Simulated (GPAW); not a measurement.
# Polarising puckered GeS monolayer with a field along the normal

The dipole of the cell at several fields, atoms fixed. What does the strongest field give, and what length does the slope stand for?

Set-up. GPAW 26.7.0, plane waves (400 eV), PAW setups, PBE, 6×8 mesh, a dipole layer in the vacuum; geometry relaxed without an applied field with GPAW. The cell's area is 16.22 Å², and e/ε0 = 180.95 V Å.

What came out, but for one run:

| field (V/Å) | dipole (e Å) |
| --- | --- |
| −0.2 | −0.0871 |
| −0.1 | −0.0435 |
| −0.05 | −0.0218 |
| 0.05 | 0.0218 |
| 0.1 | 0.0435 |
| 0.2 | 0.0871 |
| 0.3 | ? |

Q: What is the dipole at 0.3 V/Å?

A: A line through the 6 points has the slope α = 0.435 e Å per V/Å and the intercept p₀ = 0.0000 e Å (r.m.s. residual 3.1e−05). At 0.3 V/Å it gives p = 0.0000 + 0.435 × 0.3 = 0.1306 e Å; the run gives 0.1306 e Å, so the response stays linear to 0.0 % of the induced part. Dividing by ε0 and the area: α/(ε0 A) = 0.435 × 180.95 / 16.22 = 4.86 Å, against 2.56 Å between the outer nuclei. For a gapped layer this length is t(1 − 1/ε), so it fixes ε only once a thickness t is chosen.

Caveats: This is the electronic response alone; ions that move would add to it in polar layers. No run was spin-polarised, so magnetic states weren't tested.

Wall times in the study that this comes from, which may hold more runs than are used here (GPAW, PBE, GeS, 4 atoms, k-mesh 6×8), all on 1 thread of Arm Neoverse V2, shared host:

| run | cutoff | runs | wall time |
| --- | --- | --- | --- |
| relaxation | 600 eV | 1 | 5.8 min |
| whole script | 400 eV | 8 | 29 to 37 s each |
